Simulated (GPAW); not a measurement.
## SnS (puckered monolayer (GeS type)): G0W0 on several meshes in GPAW

How does the mesh move the gap of SnS (puckered monolayer (GeS type))?

Method: LDA and many-body steps on it, plane waves, in GPAW 26.7.0.

This is a report of a sequence of runs, with most program output left out.

### Step 1. Set-up

The cell holds 4 atoms: 2 Sn and 2 S. Cell: a = 4.024 Å, b = 3.978 Å, c = 13.400 Å, α = 90.0°, β = 90.0°, γ = 90.0°. Vacuum lies along c.

As a file:

```xyz
4
Lattice="4.0237 0.0000 0.0000 0.0000 3.9775 0.0000 0.0000 0.0000 13.4000" Properties=species:S:1:pos:R:3
Sn    0.2757    0.0000    8.1564
S     2.1384    1.9888    7.7783
Sn    2.2876    1.9888    5.2436
S     0.1266    0.0000    5.6217
```

The structure was relaxed with LDA. The runs that relaxed it are not among those shown.

### Step 2. Empty states on the mesh, 6×6×1 mesh, 358 bands

This step: GPAW 26.7.0; DFT, LDA, plane waves, PAW.

The sums over transitions need many empty states on a uniform mesh; this step solves for them.

Input file run.py:

```python
import json
import numpy as np
from gpaw.mpi import world
from gpaw import GPAW

calc = GPAW('gs.gpw').fixed_density(kpts={'size': (6, 6, 1), 'gamma': True},
    parallel={'domain': 1, 'band': 1},
    txt='nscf.txt')
calc.diagonalize_full_hamiltonian(nbands=358)
calc.write('full.gpw', mode='all')
res = {}
kpts = calc.get_ibz_k_points()
res['kpts'] = kpts
res['eigenvalues'] = [calc.get_eigenvalues(kpt=k) for k in range(len(kpts))]
res['n_electrons'] = calc.get_number_of_electrons()

if world.rank == 0:
    with open('result.json', 'w') as f:
        json.dump(res, f, default=lambda x: x.tolist())
```

Started as:

```bash
> mpirun -n 4 gpaw python run.py
```

Elapsed: 6.8 min, on 4 MPI ranks of Arm Neoverse V1, shared host; peak memory 8 GiB; 27 min of CPU time.

Numbers from this step:

```yaml
gap: 1.228 eV
k_of_the_valence_top: 0, 0, 0
k_of_the_conduction_bottom: 0, 0, 0
least_direct_gap: 1.228 eV
k_points_computed: 16
lowest_point_of_the_top_converged_band_above_the_valence_top: 75.2807 eV
```

On this mesh the gap is 1.228 eV.

### Step 3. 6×6×1

Now the one-shot GW correction: screening in the RPA, then the self-energy of the levels asked for.

This step: G0W0 on LDA, plane waves, PAW.

Input file run.py:

```python
import json
import numpy as np
from gpaw.mpi import world
from gpaw.response.g0w0 import G0W0

gw = G0W0('full.gpw',
    filename='gw',
    kpts=[0],
    bands=(18, 22),
    ecut=48,
    nbands=161,
    truncation='2D',
    integrate_gamma='sphere',
    q0_correction=True,
    frequencies={'type': 'nonlinear', 'domega0': 0.15, 'omega2': 15.0},
    eta=0.1,
    nblocksmax=True)
gw.calculate()
res = {mode: {k: v for k, v in r.items() if k != 'sigma_eskwn'}
       for mode, r in gw.all_results.items()}

if world.rank == 0:
    with open('result.json', 'w') as f:
        json.dump(res, f, default=lambda x: x.tolist())
```

Started as:

```bash
> mpirun -n 4 gpaw python run.py
```

The job ended after 2.5 min (4 MPI ranks; peak memory 1.9 GiB).

Numbers from this step:

```
G0W0 gap on the points computed              : 2.039 eV
least direct G0W0 gap on the computed points : 2.039 eV
Z at the valence top                         : 0.7267
Z at the conduction bottom                   : 0.7571
starting gap on the mesh                     : 1.228 eV
k of the valence top                         : 0, 0, 0
k of the conduction bottom                   : 0, 0, 0
```

The gap on the mesh goes from 1.23 eV to 2.04 eV, a correction of +0.81 eV.

### Step 4. Empty states on the mesh, 4×4×1 mesh, 171 bands

This step: DFT, LDA, plane waves, PAW.

Input file run.py:

```python
import json
import numpy as np
from gpaw.mpi import world
from gpaw import GPAW

calc = GPAW('gs.gpw').fixed_density(kpts={'size': (4, 4, 1), 'gamma': True},
    nbands=199,
    convergence={'bands': 171},
    txt='nscf.txt')
calc.write('full.gpw', mode='all')
res = {}
kpts = calc.get_ibz_k_points()
res['kpts'] = kpts
res['eigenvalues'] = [calc.get_eigenvalues(kpt=k) for k in range(len(kpts))]
res['n_electrons'] = calc.get_number_of_electrons()

if world.rank == 0:
    with open('result.json', 'w') as f:
        json.dump(res, f, default=lambda x: x.tolist())
```

Started as:

```bash
> mpirun -n 4 gpaw python run.py
```

Wall time 82 s (4 MPI ranks); peak memory 0.94 GiB; 5.5 min of CPU time.

This step gave:

```
gap                                                           : 1.228 eV
k of the valence top                                          : 0, 0, 0
k of the conduction bottom                                    : 0, 0, 0
least direct gap                                              : 1.228 eV
k points computed                                             : 9
lowest point of the top converged band, above the valence top : 43.82 eV
```

On this mesh the gap is 1.228 eV.

### Step 5. 4×4×1

This step: G0W0 on LDA, plane waves, PAW.

Input file run.py:

```python
import json
import numpy as np
from gpaw.mpi import world
from gpaw.response.g0w0 import G0W0

gw = G0W0('full.gpw',
    filename='gw',
    kpts=[0],
    bands=(18, 22),
    ecut=48,
    nbands=161,
    truncation='2D',
    integrate_gamma='sphere',
    q0_correction=True,
    frequencies={'type': 'nonlinear', 'domega0': 0.15, 'omega2': 15.0},
    eta=0.1,
    nblocksmax=True)
gw.calculate()
res = {mode: {k: v for k, v in r.items() if k != 'sigma_eskwn'}
       for mode, r in gw.all_results.items()}

if world.rank == 0:
    with open('result.json', 'w') as f:
        json.dump(res, f, default=lambda x: x.tolist())
```

Started as:

```bash
> mpirun -n 4 gpaw python run.py
```

It took 50 s on 4 MPI ranks; peak memory 1.5 GiB; 3.3 min of CPU time.

Numbers from this step:

- G0W0 gap on the points computed: 2.096 eV
- least direct G0W0 gap on the computed points: 2.096 eV
- Z at the valence top: 0.7283
- Z at the conduction bottom: 0.7605
- starting gap on the mesh: 1.228 eV
- k of the valence top: 0, 0, 0
- k of the conduction bottom: 0, 0, 0

Against G0W0 in GPAW (6×6×1 mesh, 161 bands, screening to 48 eV, full frequency, Hilbert transform), the gap moves by +0.057 eV.

### Step 6. The runs together

Times are wall times on 4 MPI ranks of Arm Neoverse V1, shared host, good to a factor of about two.

```
  run   mesh  bands  screening cutoff (eV)  DFT gap (eV)  gap on the mesh (eV)  direct (eV)     time
6×6×1  6×6×1    161                     48         1.228                 2.039        2.039  2.5 min
4×4×1  4×4×1    161                     48         1.228                 2.096        2.096     50 s
```

### Step 7. Summary of results

```json
{
 "6×6×1": "2.039 eV",
 "4×4×1": "2.096 eV",
 "known limits": "not at the basis limit; no spin-orbit coupling"
}
```

4×4×1: +0.057 eV against 6×6×1. Bands and cutoff are finite, so the gap is not at the basis limit. The miss can reach some tenths of an eV and take either sign; the mesh is an error of its own. These stock PAW sets were not made for GW. In the G0W0 runs levels were corrected at 1 k point alone, so a gap called «on the mesh» is the least over those, and an edge elsewhere would be missed. A denser mesh or path gives a starting gap of 1.17 eV: the GW mesh misses a band edge, so its gaps are not the fundamental one. The many-body steps are scalar-relativistic: spin-orbit coupling is not in them.

[Paths, hosts, dates, memory and timing lines, banners, echoed tables and standing remarks are left out of the program output.]

[Logs are printed without paths, hosts, clocks, repeated set-up lines and the standing remarks that a program may print on its own settings, such as how far it seeks lower states.]

[Runs of the session that timed out or met a known fault of the program may be left out.]

[Hosts, paths, dates, database ids (printed as entryN), source tags and the programs' standing remarks are cut or masked in the printed files.]
